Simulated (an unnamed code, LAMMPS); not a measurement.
# Relaxing amorphous ZrO2 at 4.89 g/cm^3 (84 atoms), part 4 of 4

Wanted: the relaxed structure of amorphous ZrO2 at 4.89 g/cm^3 (84 atoms) and its electronic structure.

unnamed code; Kohn-Sham DFT, PBE, PAW (set soft_2), plane waves.

The cell: 28 Zr and 56 O. The quench rate of 50 K/ps is many orders above laboratory rates. The network of bonds at the start is that of the classical potential that made the cell. Only the Γ point is sampled in the main run, in a cell whose shortest periodic width is 11 Å.

So far. Step 4 (Relaxation): The relaxation changed the energy by -23.5 meV/atom, and atoms moved by 0.17 Å r.m.s., 0.56 Å at most. Step 7 (K-mesh 2×2×2): Forces differ from those of the single point at the relaxed geometry by 15 meV/Å r.m.s.; the energy by -1.0 meV/atom and the gap by -0.052 eV. It took 4.3 min and 10 cycles; the reference's time can't be set against it, since the two runs asked for unlike analyses.

## Step 8: Functional HSE06

HSE06 mixes in a quarter of exact exchange at short range, which counters self-interaction, at a higher cost.

This step: Kohn-Sham DFT, HSE06, PAW (set soft_2), plane waves (unnamed code).

The input, input.yaml:

```yaml
crystal:
  lattice:
    - [10.5436, 0.0, 0.0]
    - [0.0, 10.5436, 0.0]
    - [0.0, 0.0, 10.5436]
  atoms:
    [... the 84 atom lines of step 6 ...]
kpoints:
  mp_grid: { grid: [1, 1, 1] }
hamiltonian:
  xc: hse06
scf:
  occupations: { method: fermi_dirac, width: 0.025 }
output:
  forces: true
  stress: true
  populations: true
  dos:
    method: { smearing: { sigma: 0.08 } }
    de: 0.05
    projected: { site_lists: { O: [O], Zr: [Zr] } }
  eigenvalues: true
```

Started as:

```
$ dft run input.yaml --threads 4 --pin off --max-ram 8192MiB --backend cpu --events-out ev --progress --plain --runs-dir out
```

Numbers of over 12 decimals in the logs are rounded to 6 here.

Output:

```text
Warning: output.stress: scf.convergence.dr2_threshold = 1e-7 eV (the SCF's general default) is looser than the 1.6e-9 eV advised for a printed stress (1e-10 eV for each atom of the cell: 84, of which 16 are counted). What an SCF threshold leaves in a stress goes as its square root, and in the free energy as the threshold itself, and one threshold admits the most on a small cell: [...]
Warning: output.stress: scf.exx.energy_threshold = 1e-6 eV is looser than the 1.6e-7 eV advised for a stress under a hybrid functional (1e-8 eV for each atom of the cell: 84, of which 16 are counted). Every SCF of the exchange loop can meet its threshold on dr2 while the loop round them stops early: [...]
exact exchange: scf.exx.singularity resolves to wigner_seitz, which cuts the screened interaction at the faces of the exchange supercell's Wigner-Seitz cell, so that each pair interacts once, at the shortest of its separations (the periodic images that this leaves out come, [...]
[...]
Crystal: 84 atoms, lattice volume = 1172.106 Å³
Basis set: ecut = 420 eV, 22983 PW (Γ), exchange–correlation on 144×144×144 points (8 copies of the dense FFT grid, shifted against one another)
Bands: 420, of which v1, the nominal top of the filled ones, is band 336 counted from 1 (335 counted from 0)
Symmetry: 1 space group operations
[...]
k-points: 1
[...]
SCF iter   1: F=—  HF=-149059.343219 eV  |F-HF|=—  |Δ(HF+E_count)|=         —  Δρ=4.01e-3  dr2=1.71e-1  ethr=1.77e-3  ⟨swp⟩=6.0  Hψ=1873  notcnv=0
[...]
SCF iter   4: F=—  HF=-149059.353423 eV  |F-HF|=—  |Δ(HF+E_count)|=   5.43e-3  Δρ=7.12e-4  dr2=4.99e-3  ethr=1.56e-6  ⟨swp⟩=6.0  Hψ=974  notcnv=0  defer=2
SCF iter   5: F=-149059.353780 eV  HF=-149059.353680 eV  |F-HF|=9.95e-5  |Δ(HF+E_count)|=   2.57e-4  Δρ=1.87e-4  dr2=2.23e-4  ethr=7.43e-7  ⟨swp⟩=5.0  Hψ=936  notcnv=0  defer=2
SCF 1 stopped early in 5 iterations: F = -149059.353780 eV  dr2 = 2.23e-4
[...]
Exchange kernel: α = 0.2500, screened, ω = 0.2079 Å⁻¹, Wigner–Seitz truncation, v(0) = 930.3419 eV·Å³, q-mesh 1×1×1, nearest image of the exchange supercell L = 10.54 Å, pair-density grid 54×54×54, without the augmentation charges, whose exchange is taken in its separable form (sized by the pseudopotential files, [...]
Frozen-core exchange: fock
SCF iter   1: F=—  HF=-149116.921437 eV  |F-HF|=—  |Δ(HF+E_count)|=         —  Δρ=1.36e-2  dr2=3.67e0  ethr=3.31e-7  ⟨swp⟩=8.0  Hψ=2407  notcnv=0
[...]
SCF iter   7: F=—  HF=-149116.151363 eV  |F-HF|=—  |Δ(HF+E_count)|=   5.84e-3  Δρ=2.50e-4  dr2=7.54e-4  ethr=7.71e-8  ⟨swp⟩=4.0  Hψ=1318  notcnv=0
SCF iter   8: F=-149116.151120 eV  HF=-149116.151169 eV  |F-HF|=4.91e-5  |Δ(HF+E_count)|=   1.93e-4  Δρ=6.37e-5  dr2=6.41e-5  ethr=7.71e-8  ⟨swp⟩=4.0  Hψ=932  notcnv=0
SCF 2 stopped early in 8 iterations: F = -149116.151120 eV  dr2 = 6.41e-5
  Residual-converged pass: ⟨swp⟩=4.0  Hψ=1300  notcnv=0  max |occ|·‖R‖ = 4.3e-6 eV (tolerance 6.7e-6 eV)  dr2=6.38e-5  dr2_onsite=2.74e-6  max |Δocc| = 0.0e0
[...]
hybrid outer 1: dexx = +4.755e-1 eV, tail = 4.00e-4 eV
[...]
Frozen-core exchange: fock
SCF iter   1: F=—  HF=-149116.147923 eV  |F-HF|=—  |Δ(HF+E_count)|=         —  Δρ=5.78e-5  dr2=2.40e-5  ethr=2.97e-7  ⟨swp⟩=10.0  Hψ=1246  notcnv=0
[...]
SCF iter   6: F=—  HF=-149116.147929 eV  |F-HF|=—  |Δ(HF+E_count)|=   2.02e-7  Δρ=1.47e-6  dr2=1.53e-8  ethr=4.12e-12 (applied; sched 1.91e-12)  ⟨swp⟩=11.0  Hψ=1389  notcnv=0
SCF iter   7: F=-149116.147929 eV  HF=-149116.147929 eV  |F-HF|=3.78e-10  |Δ(HF+E_count)|=   3.67e-9  Δρ=3.62e-7  dr2=2.13e-9  ethr=4.12e-12 (applied; sched 1.91e-12)  ⟨swp⟩=3.0  Hψ=757  notcnv=0
SCF 3 converged in 7 iterations: F = -149116.147929 eV  dr2 = 2.13e-9
[...]
hybrid outer 2: dexx = +1.130e-5 eV, tail = 4.90e-8 eV, Δε = 2.77e-3 eV (about 3.28e-5 eV left of the loop's levels), ΔF = 4.58e-3 eV/Å (tail 2.56e-4)
hybrid SCF converged: 2 outer / 15 inner (+5 warm-up), last move |dexx| = 1.13e-5 eV, tail = 4.90e-8 eV
Stability not checked: this state was not tested for a lower state beside it, because the functional holds exact exchange (a hybrid, or Hartree-Fock), whose exchange loop this test does not read (fock_operator; see scf.lower_state_search)
Free energy (F): -149116.147930 eV
Frozen-core exchange: fock
[...]
Internal energy: -149116.147930 eV  (E = F + TS)
E sigma→0 (E₀):  -149116.147930 eV
Fermi energy:    9.426224 eV
[...]
Σ components = -149116.147930   (vs F -149116.147930, Δ=0.00e0)
--- Forces (eV/Å), atoms counted from 1 ---
  atom   1  Zr    -0.04402147    -0.01932543    -0.12366930
  atom   2  Zr     0.09444538    -0.07120630     0.15756724
  atom   3  Zr    -0.08661540     0.02010249    -0.00794460
  atom   4  Zr     0.06749142     0.09952685    -0.15081626
[...]
atom  84  O      0.02159023    -0.12934674     0.08809787
  max |Σ_I F_I| component: 5.61e-4 eV/Å
--- Stress (GPa, compression-positive) ---
      -10.556048       0.071491      -1.225507
        0.071491     -11.770814      -2.259425
       -1.225507      -2.259425      -9.757734
  P = ⅓ Tr σ = -10.6949 GPa (-106.949 kbar)
--- Band table (eV) ---
[...]
--- Löwdin populations: 84 sites ---
  site symbol       q [e]
     0     Zr     10.3432
     1     Zr     10.3790
     2     Zr     10.3432
[...]
83      O      6.7225
  spilling = 0.005044 (of n_electrons = 672.000000)
```

It took 7.4 min on 4 threads of Arm Neoverse V1, shared host; peak memory 4.2 GiB.

The program notes that the exchange threshold is loose for the stress and the SCF threshold is loose for the stress.

Geometry and reference: those of the single point at the relaxed geometry.

Forces differ from those of the single point at the relaxed geometry by 106 meV/Å r.m.s.; the pressure by -5.1 GPa and the gap by +1.5 eV. It took 7.4 min and 20 cycles; the reference's time can't be set against it, since the two runs asked for unlike analyses.

Numbers from this run:

* free energy: -149116.1479 eV
* free energy per atom: -1775.1922 eV/atom
* SCF cycles: 20
* pressure: -10.69 GPa
* r.m.s. force component: 0.106 eV/Å
* longest force: 0.4023 eV/Å
* Fermi energy: 9.426 eV
* gap (highest filled to lowest empty level): 4.918 eV
* spilling of the projection: 0.005044

Length of the force by element and coordination:

```tsv
element	coordination	atoms	mean length of the force (eV/Å)	spread	least	most
O	all	56	0.179	0.0785	0.0088	0.402
O	2	4	0.197	0.0828	0.0971	0.323
O	3	45	0.183	0.0792	0.0088	0.402
O	4	7	0.141	0.0584	0.0689	0.230
Zr	all	28	0.151	0.0461	0.0662	0.226
Zr	5	4	0.173	0.045	0.0993	0.211
Zr	6	17	0.155	0.0445	0.0893	0.226
Zr	7	7	0.129	0.0417	0.0662	0.209
```

Löwdin charges by element and coordination (they lack the spilled electrons, 0.040 e an atom on average):

```tsv
element	coordination	atoms	mean charge (e)	spread	least	most
O	all	56	-0.756	0.0271	-0.821	-0.708
O	2	4	-0.735	0.0187	-0.761	-0.714
O	3	45	-0.755	0.025	-0.807	-0.708
O	4	7	-0.778	0.03	-0.821	-0.742
Zr	all	28	1.63	0.0271	1.58	1.67
Zr	5	4	1.62	0.0203	1.59	1.64
Zr	6	17	1.63	0.0278	1.58	1.67
Zr	7	7	1.64	0.0266	1.60	1.66
```

States in the cell by windows of 1 eV, zero at the Fermi level; the larger projections on atomic orbitals stand beside the total:

```tsv
from (eV)	to (eV)	total	O p	Zr d
-18	-8	0.0	0.0	0.0
-8	-7	13.1	9.2	3.1
-7	-6	73.6	52.7	17.5
-6	-5	70.5	54.7	12.5
-5	-4	76.4	65.2	8.0
-4	-3	80.3	73.6	4.4
-3	-2	22.2	21.0	0.8
-2	2	0.0	0.0	0.0
2	3	14.8	1.2	12.7
3	4	62.6	5.6	53.0
4	5	66.3	8.7	51.6
```

Between -26 and -18 eV lie 112 more states.

The stored curve holds about 448 of the 672 electrons; the rest, give or take the few that broadening carries across the Fermi level, lie in deeper levels below its range.

The levels nearest the highest filled one (over half full), pooled over k-points and spins:

```tsv
level less the highest filled one (eV)	occupation
-0.373	2
-0.277	2
-0.229	2
-0.187	2
-0.143	2
0	2
4.92	0
5.09	0
5.24	0
5.30	0
5.31	0
5.37	0
```

## Step 9: Functional r2SCAN (500 eV)

The meta-GGA r2SCAN uses the kinetic energy density as well as the density and its gradient. Besides, the cutoff goes from 420 to 500 eV.

This step: Kohn-Sham DFT, r2SCAN, PAW (set soft_2), plane waves (unnamed code).

Changes to input.yaml since step 8:

```diff
@@ -10,3 +10,3 @@
 hamiltonian:
-  xc: hse06
+  xc: r2scan
 scf:
```

Output:

```text
[...]
Crystal: 84 atoms, lattice volume = 1172.106 Å³
Basis set: ecut = 500 eV, 29711 PW (Γ), exchange–correlation on 320×320×320 points (64 copies of the dense FFT grid, shifted against one another)
Bands: 420, of which v1, the nominal top of the filled ones, is band 336 counted from 1 (335 counted from 0)
Symmetry: 1 space group operations
[...]
k-points: 1
[...]
SCF iter   1: F=—  HF=-149452.178471 eV  |F-HF|=—  |Δ(HF+E_count)|=         —  Δρ=1.48e-2  dr2=3.36e0  dr2_τ=4.74e0  ethr=1.77e-3  ⟨swp⟩=5.0  Hψ=1423  notcnv=0  defer=46
[...]
SCF iter  10: F=—  HF=-149453.125710 eV  |F-HF|=—  |Δ(HF+E_count)|=   9.09e-8  Δρ=3.11e-6  dr2=1.05e-7  dr2_τ=1.34e-8  ethr=1.49e-11  ⟨swp⟩=12.0  Hψ=1935  notcnv=0
SCF iter  11: F=-149453.125710 eV  HF=-149453.125710 eV  |F-HF|=9.90e-9  |Δ(HF+E_count)|=   8.85e-9  Δρ=8.68e-7  dr2=9.57e-9  dr2_τ=1.05e-9  ethr=1.49e-11  ⟨swp⟩=4.0  Hψ=1151  notcnv=0
SCF 1 converged in 11 iterations: F = -149453.125710 eV  dr2 = 9.57e-9
[...]
SCF converged after 11 iterations
Free energy (F): -149453.125710 eV
[...]
Internal energy: -149453.125710 eV  (E = F + TS)
E sigma→0 (E₀):  -149453.125710 eV
Fermi energy:    9.591482 eV
[...]
Σ components = -149453.125710   (vs F -149453.125710, Δ=0.00e0)
--- Forces (eV/Å), atoms counted from 1 ---
  atom   1  Zr    -0.01844726     0.00410476    -0.03363700
  atom   2  Zr     0.01103163    -0.00420986     0.02913972
  atom   3  Zr    -0.03046224    -0.01008865    -0.00913246
  atom   4  Zr     0.02312328    -0.01797735    -0.03861964
[...]
atom  84  O     -0.00631483    -0.01685563     0.01942426
  max |Σ_I F_I| component: 2.92e-5 eV/Å
--- Stress (GPa, compression-positive) ---
       -8.712225       0.077073      -1.292786
        0.077073      -9.736787      -2.148398
       -1.292786      -2.148397      -7.978472
  P = ⅓ Tr σ = -8.8092 GPa (-88.092 kbar)
--- Band table (eV) ---
[...]
--- Löwdin populations: 84 sites ---
  site symbol       q [e]
     0     Zr     10.4067
     1     Zr     10.4440
     2     Zr     10.4100
[...]
83      O      6.6916
  spilling = 0.004591 (of n_electrons = 672.000000)
```

It took 69 s on 4 threads; peak memory 3.3 GiB; 4.2 min of CPU time.

Geometry and reference: those of the single point at the relaxed geometry.

Forces differ from those of the single point at the relaxed geometry by 39 meV/Å r.m.s.; the pressure by -3.2 GPa and the gap by +0.44 eV. It took 69 s and 11 cycles; the reference's time can't be set against it, since the two runs asked for unlike analyses.

## Step 10: Functional PBEsol

PBEsol restores the gradient expansion of exchange for slowly varying densities and usually gives shorter bonds in solids than PBE.

This step: Kohn-Sham DFT, PBEsol, PAW (set soft_2), plane waves (unnamed code).

Changes to input.yaml since step 9:

```diff
@@ -10,3 +10,3 @@
 hamiltonian:
-  xc: r2scan
+  xc: pbesol
 scf:
```

Output:

```text
[...]
Crystal: 84 atoms, lattice volume = 1172.106 Å³
Basis set: ecut = 420 eV, 22983 PW (Γ), exchange–correlation on 144×144×144 points (8 copies of the dense FFT grid, shifted against one another)
Bands: 420, of which v1, the nominal top of the filled ones, is band 336 counted from 1 (335 counted from 0)
Symmetry: 1 space group operations
[...]
k-points: 1
[...]
SCF iter   1: F=—  HF=-147144.345177 eV  |F-HF|=—  |Δ(HF+E_count)|=         —  Δρ=1.54e-2  dr2=2.40e0  ethr=1.77e-3  ⟨swp⟩=5.0  Hψ=1565  notcnv=0  defer=46
[...]
SCF iter  10: F=—  HF=-147143.816729 eV  |F-HF|=—  |Δ(HF+E_count)|=   1.81e-7  Δρ=3.21e-6  dr2=1.31e-7  ethr=7.16e-11  ⟨swp⟩=2.0  Hψ=569  notcnv=0  defer=75
SCF iter  11: F=-147143.816729 eV  HF=-147143.816729 eV  |F-HF|=2.53e-8  |Δ(HF+E_count)|=   5.76e-8  Δρ=8.19e-7  dr2=1.51e-8  ethr=1.49e-11  ⟨swp⟩=12.0  Hψ=1619  notcnv=0
SCF 1 converged in 11 iterations: F = -147143.816729 eV  dr2 = 1.51e-8
[...]
SCF converged after 11 iterations
Free energy (F): -147143.816729 eV
[...]
Internal energy: -147143.816729 eV  (E = F + TS)
E sigma→0 (E₀):  -147143.816729 eV
Fermi energy:    9.512768 eV
[...]
Σ components = -147143.816729   (vs F -147143.816729, Δ=0.00e0)
--- Forces (eV/Å), atoms counted from 1 ---
  atom   1  Zr    -0.00170562    -0.01350570    -0.07916745
  atom   2  Zr     0.06862478     0.00590423     0.03731727
  atom   3  Zr    -0.08954067     0.06919872     0.02720351
  atom   4  Zr     0.01387457     0.08901793    -0.08365958
[...]
atom  84  O     -0.00761148    -0.09700587     0.04430688
  max |Σ_I F_I| component: 4.81e-5 eV/Å
--- Stress (GPa, compression-positive) ---
      -10.547785       0.011858      -1.218273
        0.011858     -11.648312      -2.114035
       -1.218273      -2.114035      -9.839896
  P = ⅓ Tr σ = -10.6787 GPa (-106.787 kbar)
--- Band table (eV) ---
[...]
--- Löwdin populations: 84 sites ---
  site symbol       q [e]
     0     Zr     10.5358
     1     Zr     10.5700
     2     Zr     10.5357
[...]
83      O      6.6308
  spilling = 0.004585 (of n_electrons = 672.000000)
```

Elapsed: 30 s, on 4 threads; peak memory 1.6 GiB; 1.8 min of CPU time.

Geometry and reference: those of the single point at the relaxed geometry.

Forces differ from those of the single point at the relaxed geometry by 63 meV/Å r.m.s.; the pressure by -5.0 GPa and the gap by -0.050 eV.

## Step 11: What each setting buys

Each row is set against the single point at the relaxed geometry (Kohn-Sham DFT, PBE, PAW (set soft_2), plane waves; r.m.s. force component 0.00423 eV/Å). Energies are set beside the reference only for runs with its functional, potentials and electron count. Times are for 4 threads of Arm Neoverse V1, shared host. The reference's time includes grids, which some other runs skip.

```tsv
run	Δ force, r.m.s. (meV/Å)	Δ energy (meV/atom)	Δ pressure (GPa)	Δ gap (eV)	cycles	time	host memory (GiB)
reference	-	-	-	-	10	27 s	1.6
k-mesh 2×2×2	15.3	-1.01	-0.0132	-0.0519	10	4.3 min	6.3
functional HSE06	106	-	-5.06	1.48	20	7.4 min	4.2
functional r2SCAN (500 eV)	38.8	-	-3.17	0.436	11	69 s	3.3
functional PBEsol	63.1	-	-5.04	-0.0502	11	30 s	1.6
```

## Step 12: Outcome

| Quantity | Value |
| --- | --- |
| energy change in the relaxation | -23.52 meV/atom |
| r.m.s. displacement | 0.167 Å |
| largest displacement | 0.563 Å |
| free energy per atom | -1774.5156 eV/atom |
| pressure | -5.637 GPa |
| r.m.s. force component | 0.00423 eV/Å |
| gap (highest filled to lowest empty level) | 3.438 eV |
| wall time of the 7 DFT runs | 17 min |

In words: Relaxation lowers the energy by 23.5 meV/atom and moves atoms by 0.17 Å r.m.s.; the r.m.s. force component goes from 0.40 to 0.0042 eV/Å. By the final cutoffs 1 of 170 bonded pairs parted and 2 joined. First to last step the energy falls by 1.976 eV; the largest move, 0.56 Å, is that of O46. The O-Zr bonds go from 2.167 Å (spread 0.111) to 2.170 Å (spread 0.136), and their number from 170 to 171. With the cutoffs above, 80 % of O atoms have 3 and 61 % of Zr atoms have 6 bonded neighbours. The highest filled and lowest empty levels differ by 3.44 eV (at Γ alone); a semilocal functional tends to put such gaps too low. In a disordered cell it changes from sample to sample, and tail or defect levels can set it.

Among the changes of functional, dispersion, potentials or spin set against this reference, functional HSE06 moves the forces most, by 106 meV/Å r.m.s. The gap changes by +1.48 eV with HSE06.

Caveats: The network of bonds at the start is that of the classical potential that made the cell; in DFT 1 of its 170 bonded pairs passed out of the cutoffs and 2 came within them. The pressure of -5.6 GPa says that the cell would shrink at this level of theory.

[Logs are printed without paths, hosts, clocks, repeated set-up lines and the standing remarks that a program may print on its own settings, such as how far it seeks lower states.]

[Hosts, paths, dates, database ids (printed as entryN), source tags and the programs' standing remarks are cut or masked in the printed files.]
